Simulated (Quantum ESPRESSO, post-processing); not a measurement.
# 1T-ZrS2, 1 layer: a series in biaxial strain, part 6 of 6

Wanted: a table for 1T-ZrS2, 1 layer against biaxial strain, and what can be fitted to it.

Quantum ESPRESSO 7.5; plane-wave DFT, PBE, GBRV ultrasoft pseudopotentials.

So far. Step 7 (Relaxing the ions, -3 %): The relaxation lowers the energy by 11 meV an atom. Step 9 (Relaxation with pw.x, 3 %): The relaxation lowers the energy by 9 meV an atom.

## 11. Relaxation with pw.x, 4 %

File m8.relax.in:

```
&control
  prefix = 'm8.relax'
  outdir = './out'
  pseudo_dir = './pseudo'
  nstep = 40
  forc_conv_thr = 0.0003
  calculation = 'relax'
  tstress = .true.
/
&system
  ibrav = 0
  nat = 3
  ntyp = 2
  ecutwfc = 50
  ecutrho = 250
  occupations = 'smearing'
  smearing = 'fd'
  degauss = 0.002
/
&electrons
  conv_thr = 1e-09
  mixing_beta = 0.4
  electron_maxstep = 120
  mixing_mode = 'plain'
/
&ions
/
ATOMIC_SPECIES
  S   32.0600  s_pbe_v1.4.uspp.F.UPF
  Zr  91.2240  zr_pbe_v1.uspp.F.UPF
CELL_PARAMETERS angstrom
  3.83159733216000 0.00000000000000 0.00000000000000
  -1.91579866608000 3.31826062672000 0.00000000000000
  0.00000000000000 0.00000000000000 18.15080413000000
ATOMIC_POSITIONS crystal
  S   0.666666666700 0.333333333300 0.420246607000
  Zr  0.000000000000 0.000000000000 0.500000000000
  S   0.333333333300 0.666666666700 0.579753393000
K_POINTS automatic
  12 12 1 0 0 0
```

Run with:

```console
$ OMP_NUM_THREADS=1 mpirun -n 4 pw.x -nk 4 -in m8.relax.in > m8.relax.out
```

Output:

```text
[banner, memory and clock lines left out]
Program PWSCF v.7.5 starts
[...]
Message from routine setup:
[...]
number of electrons       =        24.00
     number of Kohn-Sham states=           16
     kinetic-energy cutoff     =      50.0000  Ry
     charge density cutoff     =     250.0000  Ry
[...]
number of k points=    19  Fermi-Dirac smearing, width (Ry)=  0.0020
[...]
Dense  grid:   103937 G-vectors     FFT dimensions: (  40,  40, 180)
[...]
negative rho (up, down):  6.058E-02 0.000E+00
     Starting wfcs are   21 randomized atomic wfcs
[...]
negative rho (up, down):  6.139E-02 0.000E+00
[...]
estimated scf accuracy    <       0.27764401 Ry
[...]
negative rho (up, down):  6.182E-02 0.000E+00
[...]
estimated scf accuracy    <       0.11961559 Ry
[...]
negative rho (up, down):  6.266E-02 0.000E+00
[...]
estimated scf accuracy    <       0.00838343 Ry
[...]
negative rho (up, down):  6.280E-02 0.000E+00
[...]
estimated scf accuracy    <       0.00492661 Ry
[...]
negative rho (up, down):  6.315E-02 0.000E+00
[...]
estimated scf accuracy    <       0.00242523 Ry
[...]
negative rho (up, down):  6.313E-02 0.000E+00
[...]
estimated scf accuracy    <       0.00001901 Ry
[...]
negative rho (up, down):  6.308E-02 0.000E+00
[...]
estimated scf accuracy    <       0.00001421 Ry
[...]
negative rho (up, down):  6.308E-02 0.000E+00
[...]
estimated scf accuracy    <       0.00000460 Ry
[...]
negative rho (up, down):  6.308E-02 0.000E+00
[...]
estimated scf accuracy    <       0.00000051 Ry
[...]
negative rho (up, down):  6.308E-02 0.000E+00
[...]
estimated scf accuracy    <       0.00000007 Ry
[...]
negative rho (up, down):  6.308E-02 0.000E+00
[...]
estimated scf accuracy    <          2.7E-09 Ry
[...]
negative rho (up, down):  6.308E-02 0.000E+00
[...]
estimated scf accuracy    <          1.3E-09 Ry
[...]
negative rho (up, down):  6.308E-02 0.000E+00
[...]
the Fermi energy is    -1.8647 ev
!    total energy              =    -147.68318848 Ry
     estimated scf accuracy    <          1.6E-10 Ry
     smearing contrib. (-TS)   =      -0.00000000 Ry
     internal energy E=F+TS    =    -147.68318848 Ry
[...]
one-electron contribution =    -579.83410798 Ry
     hartree contribution      =     289.73271251 Ry
     xc contribution           =     -34.50542838 Ry
     ewald contribution        =     176.92363536 Ry
     convergence has been achieved in  13 iterations
     negative rho (up, down):  6.308E-02 0.000E+00
[...]
Total force =     0.035944     Total SCF correction =     0.000001
[...]
negative rho (up, down):  6.308E-02 0.000E+00
[...]
negative rho (up, down):  6.307E-02 0.000E+00
[...]
negative rho (up, down):  6.307E-02 0.000E+00
[...]
estimated scf accuracy    <       0.00009004 Ry
[...]
negative rho (up, down):  6.307E-02 0.000E+00
[...]
estimated scf accuracy    <       0.00003843 Ry
[...]
negative rho (up, down):  6.307E-02 0.000E+00
[...]
estimated scf accuracy    <       0.00000158 Ry
[...]
negative rho (up, down):  6.308E-02 0.000E+00
[...]
estimated scf accuracy    <       0.00000129 Ry
[...]
negative rho (up, down):  6.308E-02 0.000E+00
[...]
estimated scf accuracy    <       0.00000014 Ry
[...]
negative rho (up, down):  6.308E-02 0.000E+00
[...]
estimated scf accuracy    <          2.5E-09 Ry
[...]
negative rho (up, down):  6.308E-02 0.000E+00
[...]
the Fermi energy is    -1.8148 ev
!    total energy              =    -147.68436166 Ry
     estimated scf accuracy    <          7.9E-10 Ry
     smearing contrib. (-TS)   =      -0.00000000 Ry
     internal energy E=F+TS    =    -147.68436166 Ry
[...]
one-electron contribution =    -581.88923523 Ry
     hartree contribution      =     290.76869619 Ry
     xc contribution           =     -34.51869136 Ry
     ewald contribution        =     177.95486875 Ry
     convergence has been achieved in   7 iterations
     negative rho (up, down):  6.308E-02 0.000E+00
[...]
Total force =     0.029320     Total SCF correction =     0.000077
[...]
negative rho (up, down):  6.308E-02 0.000E+00
[...]
WARNING: bfgs curvature condition failed, Theta= 0.981
[...]
negative rho (up, down):  6.307E-02 0.000E+00
[...]
negative rho (up, down):  6.307E-02 0.000E+00
[...]
estimated scf accuracy    <       0.00011018 Ry
[...]
negative rho (up, down):  6.307E-02 0.000E+00
[...]
estimated scf accuracy    <       0.00004687 Ry
[...]
negative rho (up, down):  6.308E-02 0.000E+00
[...]
estimated scf accuracy    <       0.00000200 Ry
[...]
negative rho (up, down):  6.308E-02 0.000E+00
[...]
estimated scf accuracy    <       0.00000178 Ry
[...]
negative rho (up, down):  6.308E-02 0.000E+00
[...]
estimated scf accuracy    <       0.00000017 Ry
[...]
negative rho (up, down):  6.308E-02 0.000E+00
[...]
estimated scf accuracy    <          2.1E-09 Ry
[...]
negative rho (up, down):  6.308E-02 0.000E+00
[...]
estimated scf accuracy    <          1.1E-09 Ry
[...]
negative rho (up, down):  6.308E-02 0.000E+00
[...]
the Fermi energy is    -1.7593 ev
!    total energy              =    -147.68537533 Ry
     estimated scf accuracy    <          1.0E-10 Ry
     smearing contrib. (-TS)   =      -0.00000000 Ry
     internal energy E=F+TS    =    -147.68537533 Ry
[...]
one-electron contribution =    -584.14719797 Ry
     hartree contribution      =     291.90695204 Ry
     xc contribution           =     -34.53336390 Ry
     ewald contribution        =     179.08823450 Ry
     convergence has been achieved in   8 iterations
     negative rho (up, down):  6.308E-02 0.000E+00
[...]
Total force =     0.021950     Total SCF correction =     0.000014
[...]
negative rho (up, down):  6.308E-02 0.000E+00
[...]
negative rho (up, down):  6.307E-02 0.000E+00
[...]
negative rho (up, down):  6.307E-02 0.000E+00
[...]
estimated scf accuracy    <       0.00025557 Ry
[...]
negative rho (up, down):  6.307E-02 0.000E+00
[...]
estimated scf accuracy    <       0.00010145 Ry
[...]
negative rho (up, down):  6.308E-02 0.000E+00
[...]
estimated scf accuracy    <       0.00000474 Ry
[...]
negative rho (up, down):  6.308E-02 0.000E+00
[...]
estimated scf accuracy    <       0.00000388 Ry
[...]
negative rho (up, down):  6.308E-02 0.000E+00
[...]
estimated scf accuracy    <       0.00000031 Ry
[...]
negative rho (up, down):  6.308E-02 0.000E+00
[...]
estimated scf accuracy    <          3.3E-09 Ry
[...]
negative rho (up, down):  6.309E-02 0.000E+00
[...]
estimated scf accuracy    <          3.8E-09 Ry
[...]
negative rho (up, down):  6.309E-02 0.000E+00
[...]
estimated scf accuracy    <          3.5E-10 Ry
[...]
negative rho (up, down):  6.309E-02 0.000E+00
[...]
the Fermi energy is    -2.1052 ev
!    total energy              =    -147.68634471 Ry
     estimated scf accuracy    <          6.8E-11 Ry
     smearing contrib. (-TS)   =      -0.00000000 Ry
     internal energy E=F+TS    =    -147.68634471 Ry
[...]
one-electron contribution =    -587.52975346 Ry
     hartree contribution      =     293.61287690 Ry
     xc contribution           =     -34.55556430 Ry
     ewald contribution        =     180.78609615 Ry
     convergence has been achieved in   9 iterations
     negative rho (up, down):  6.309E-02 0.000E+00
[...]
Total force =     0.010717     Total SCF correction =     0.000015
[...]
negative rho (up, down):  6.309E-02 0.000E+00
[...]
negative rho (up, down):  6.308E-02 0.000E+00
[...]
negative rho (up, down):  6.308E-02 0.000E+00
[...]
estimated scf accuracy    <       0.00023500 Ry
[...]
negative rho (up, down):  6.308E-02 0.000E+00
[...]
estimated scf accuracy    <       0.00008682 Ry
[...]
negative rho (up, down):  6.308E-02 0.000E+00
[...]
estimated scf accuracy    <       0.00000419 Ry
[...]
negative rho (up, down):  6.308E-02 0.000E+00
[...]
estimated scf accuracy    <       0.00000336 Ry
[...]
negative rho (up, down):  6.309E-02 0.000E+00
[...]
estimated scf accuracy    <       0.00000029 Ry
[...]
negative rho (up, down):  6.309E-02 0.000E+00
[...]
estimated scf accuracy    <          3.1E-09 Ry
[...]
negative rho (up, down):  6.309E-02 0.000E+00
[...]
estimated scf accuracy    <          3.5E-09 Ry
[...]
negative rho (up, down):  6.309E-02 0.000E+00
[...]
estimated scf accuracy    <          2.7E-10 Ry
[...]
negative rho (up, down):  6.309E-02 0.000E+00
[...]
the Fermi energy is    -2.0247 ev
!    total energy              =    -147.68664390 Ry
     estimated scf accuracy    <          4.7E-11 Ry
     smearing contrib. (-TS)   =      -0.00000000 Ry
     internal energy E=F+TS    =    -147.68664390 Ry
[...]
one-electron contribution =    -590.75117793 Ry
     hartree contribution      =     295.23837591 Ry
     xc contribution           =     -34.57694721 Ry
     ewald contribution        =     182.40310532 Ry
     convergence has been achieved in   9 iterations
     negative rho (up, down):  6.309E-02 0.000E+00
[...]
Total force =     0.000164     Total SCF correction =     0.000012
[...]
negative rho (up, down):  6.309E-02 0.000E+00
[...]
negative rho (up, down):  6.309E-02 0.000E+00
[...]
negative rho (up, down):  6.309E-02 0.000E+00
[...]
estimated scf accuracy    <       0.00000004 Ry
[...]
negative rho (up, down):  6.309E-02 0.000E+00
[...]
estimated scf accuracy    <       0.00000001 Ry
[...]
negative rho (up, down):  6.309E-02 0.000E+00
[...]
estimated scf accuracy    <          7.0E-10 Ry
[...]
negative rho (up, down):  6.309E-02 0.000E+00
[...]
estimated scf accuracy    <          4.7E-10 Ry
[...]
negative rho (up, down):  6.309E-02 0.000E+00
[...]
estimated scf accuracy    <          9.5E-11 Ry
[...]
negative rho (up, down):  6.309E-02 0.000E+00
[...]
the Fermi energy is    -2.0259 ev
!    total energy              =    -147.68664397 Ry
     estimated scf accuracy    <          1.2E-12 Ry
     smearing contrib. (-TS)   =      -0.00000000 Ry
     internal energy E=F+TS    =    -147.68664397 Ry
[...]
one-electron contribution =    -590.70272892 Ry
     hartree contribution      =     295.21395119 Ry
     xc contribution           =     -34.57662323 Ry
     ewald contribution        =     182.37875699 Ry
     convergence has been achieved in   6 iterations
     negative rho (up, down):  6.309E-02 0.000E+00
[...]
Total force =     0.000002     Total SCF correction =     0.000002
[...]
negative rho (up, down):  6.309E-02 0.000E+00
[...]
```

The job ended after 91 s (4 MPI ranks of Intel Xeon Platinum 8488C (Sapphire Rapids), shared host; peak memory 0.77 GiB; 6 min of CPU time).

Relaxation path:

```tsv
step	energy less that of the first step (eV)	largest force (eV/Å)
1	0.0000	0.6535
2	-0.0160	0.5331
3	-0.0298	0.3991
4	-0.0429	0.1948
5	-0.0470	0.0030
6	-0.0470	0.0000
```

The atoms that moved most (Å):

```tsv
atom	dx	dy	dz	length
S3	0.000	0.000	-0.071	0.071
S1	0.000	0.000	0.071	0.071
```

Final coordinates:

```xyz
3
Lattice="3.8316 0.0000 0.0000 -1.9158 3.3183 0.0000 0.0000 0.0000 18.1508" Properties=species:S:1:pos:R:3
S     1.9158    1.1061    7.6991
Zr    0.0000    0.0000    9.0754
S     0.0000    2.2122   10.4517
```

The relaxation lowers the energy by 16 meV an atom.

This step gave:

```
free energy  : -2009.3792 eV
Fermi energy : -2.026 eV
```

## 12. SCF with pw.x, 4 %

File m8.scf.in:

```
&control
  prefix = 'm8.scf'
  outdir = './out'
  pseudo_dir = './pseudo'
  calculation = 'scf'
  tprnfor = .true.
/
&system
  ibrav = 0
  nat = 3
  ntyp = 2
  ecutwfc = 40
  ecutrho = 200
  occupations = 'smearing'
  smearing = 'fd'
  degauss = 0.002
  nbnd = 16
/
&electrons
  conv_thr = 1e-09
  mixing_beta = 0.4
  electron_maxstep = 120
  mixing_mode = 'plain'
/
ATOMIC_SPECIES
  S   32.0600  s_pbe_v1.4.uspp.F.UPF
  Zr  91.2240  zr_pbe_v1.uspp.F.UPF
CELL_PARAMETERS angstrom
  3.83159733216000 0.00000000000000 0.00000000000000
  -1.91579866608000 3.31826062672000 0.00000000000000
  0.00000000000000 0.00000000000000 18.15080413000000
ATOMIC_POSITIONS crystal
  S   0.666666666700 0.333333333300 0.424174144400
  Zr  0.000000000000 0.000000000000 0.500000000000
  S   0.333333333300 0.666666666700 0.575825855600
K_POINTS automatic
  12 12 1 0 0 0
```

Run with:

```console
$ OMP_NUM_THREADS=1 mpirun -n 4 pw.x -nk 4 -in m8.scf.in > m8.scf.out
```

Output:

```text
[banner, memory and clock lines left out]
Program PWSCF v.7.5 starts
[...]
Message from routine setup:
[...]
number of electrons       =        24.00
     number of Kohn-Sham states=           16
     kinetic-energy cutoff     =      40.0000  Ry
     charge density cutoff     =     200.0000  Ry
[...]
number of k points=    19  Fermi-Dirac smearing, width (Ry)=  0.0020
[...]
Dense  grid:    74375 G-vectors     FFT dimensions: (  36,  36, 160)
[...]
negative rho (up, down):  5.946E-02 0.000E+00
     Starting wfcs are   21 randomized atomic wfcs
[...]
negative rho (up, down):  6.025E-02 0.000E+00
[...]
estimated scf accuracy    <       0.26144682 Ry
[...]
negative rho (up, down):  6.074E-02 0.000E+00
[...]
estimated scf accuracy    <       0.07921849 Ry
[...]
negative rho (up, down):  6.145E-02 0.000E+00
[...]
estimated scf accuracy    <       0.00681279 Ry
[...]
negative rho (up, down):  6.186E-02 0.000E+00
[...]
estimated scf accuracy    <       0.00231706 Ry
[...]
negative rho (up, down):  6.204E-02 0.000E+00
[...]
estimated scf accuracy    <       0.00131029 Ry
[...]
negative rho (up, down):  6.200E-02 0.000E+00
[...]
estimated scf accuracy    <       0.00000853 Ry
[...]
negative rho (up, down):  6.199E-02 0.000E+00
[...]
estimated scf accuracy    <       0.00001653 Ry
[...]
negative rho (up, down):  6.198E-02 0.000E+00
[...]
estimated scf accuracy    <       0.00000030 Ry
[...]
negative rho (up, down):  6.198E-02 0.000E+00
[...]
estimated scf accuracy    <       0.00000082 Ry
[...]
negative rho (up, down):  6.198E-02 0.000E+00
[...]
estimated scf accuracy    <       0.00000022 Ry
[...]
negative rho (up, down):  6.198E-02 0.000E+00
[...]
estimated scf accuracy    <       0.00000001 Ry
[...]
negative rho (up, down):  6.198E-02 0.000E+00
[...]
estimated scf accuracy    <          6.6E-09 Ry
[...]
negative rho (up, down):  6.198E-02 0.000E+00
[...]
estimated scf accuracy    <          1.2E-09 Ry
[...]
negative rho (up, down):  6.198E-02 0.000E+00
[...]
the Fermi energy is    -2.0259 ev
!    total energy              =    -147.68656980 Ry
     estimated scf accuracy    <          3.5E-10 Ry
     smearing contrib. (-TS)   =      -0.00000000 Ry
     internal energy E=F+TS    =    -147.68656980 Ry
[...]
one-electron contribution =    -590.70285540 Ry
     hartree contribution      =     295.21405926 Ry
     xc contribution           =     -34.57653059 Ry
     ewald contribution        =     182.37875693 Ry
     convergence has been achieved in  14 iterations
     negative rho (up, down):  6.198E-02 0.000E+00
[...]
Total force =     0.000059     Total SCF correction =     0.000043
[...]
```

Run time: 16 s. Hardware: 4 MPI ranks; peak memory 0.61 GiB.

This step gave:

```
free energy                          : -2009.3781 eV
valence top, on the run's zero       : -2.662 eV
conduction bottom, on the run's zero : -1.068 eV
gap by band count                    : 1.595 eV
```

## 13. The series side by side

The series in one table, energies over the lowest:

```tsv
biaxial strain	energy (eV)	gap along the path (eV)	upper vacuum level over the valence top of the mesh (eV)	lower vacuum level over that top (eV)
-4 %	0.1145	0.6848	6.151	6.151
-3 %	0.0630	0.8273	6.242	6.242
-2 %	0.0274	0.961	6.325	6.325
-1 %	0.0067	1.086	6.401	6.401
0 %	0.0000	1.204	6.47	6.47
1 %	0.0065	1.312	6.531	6.531
2 %	0.0252	1.414	6.585	6.585
3 %	0.0556	1.508	6.632	6.632
4 %	0.0967	1.595	6.673	6.673
```

## 14. By hand

A parabola through the energies within ±2 % has E = 65.82 eV × ε² -0.046 eV × ε; for the curvature, over A = 11.755 Å² this is 65.82 × 1/11.755 × 16.02 = 90 N/m.

## 15. What came out

```json
{
  "C11 + C12": "90 N/m",
  "gap along the path, at -4 % and at 4 %": "0.68, 1.59 eV",
  "upper vacuum level over the valence top of the mesh, at -4 % and at 4 %": "6.15, 6.67 eV",
  "lower vacuum level over that top, at -4 % and at 4 %": "6.15, 6.67 eV"
}
```

**Reading.** The series holds 9 members; C11 + C12: 90 N/m (PBE, GBRV ultrasoft). The energy is lowest near zero strain. From -4 % to 4 % the gap along the path rises from 0.68 to 1.59 eV. From -4 % to 4 % the upper vacuum level over the valence top of the mesh rises from 6.15 to 6.67 eV. From -4 % to 4 % the lower vacuum level over that top rises from 6.15 to 6.67 eV. Semilocal gaps are too small; the 1×1 cell can't ripple over many cells under compression as a free sheet would. No spin-orbit coupling.

[Logs are printed without paths, hosts, clocks, repeated set-up lines and the standing remarks that a program may print on its own settings, such as how far it seeks lower states.]

[Hosts, paths, dates, database ids (printed as entryN), source tags and the programs' standing remarks are cut or masked in the printed files.]

[Maps of the electrostatic potential energy from the unnamed code leave out the sawtooth potential of an applied field or a dipole correction, so their vacuum need not be flat; planar profiles and work functions include it.]
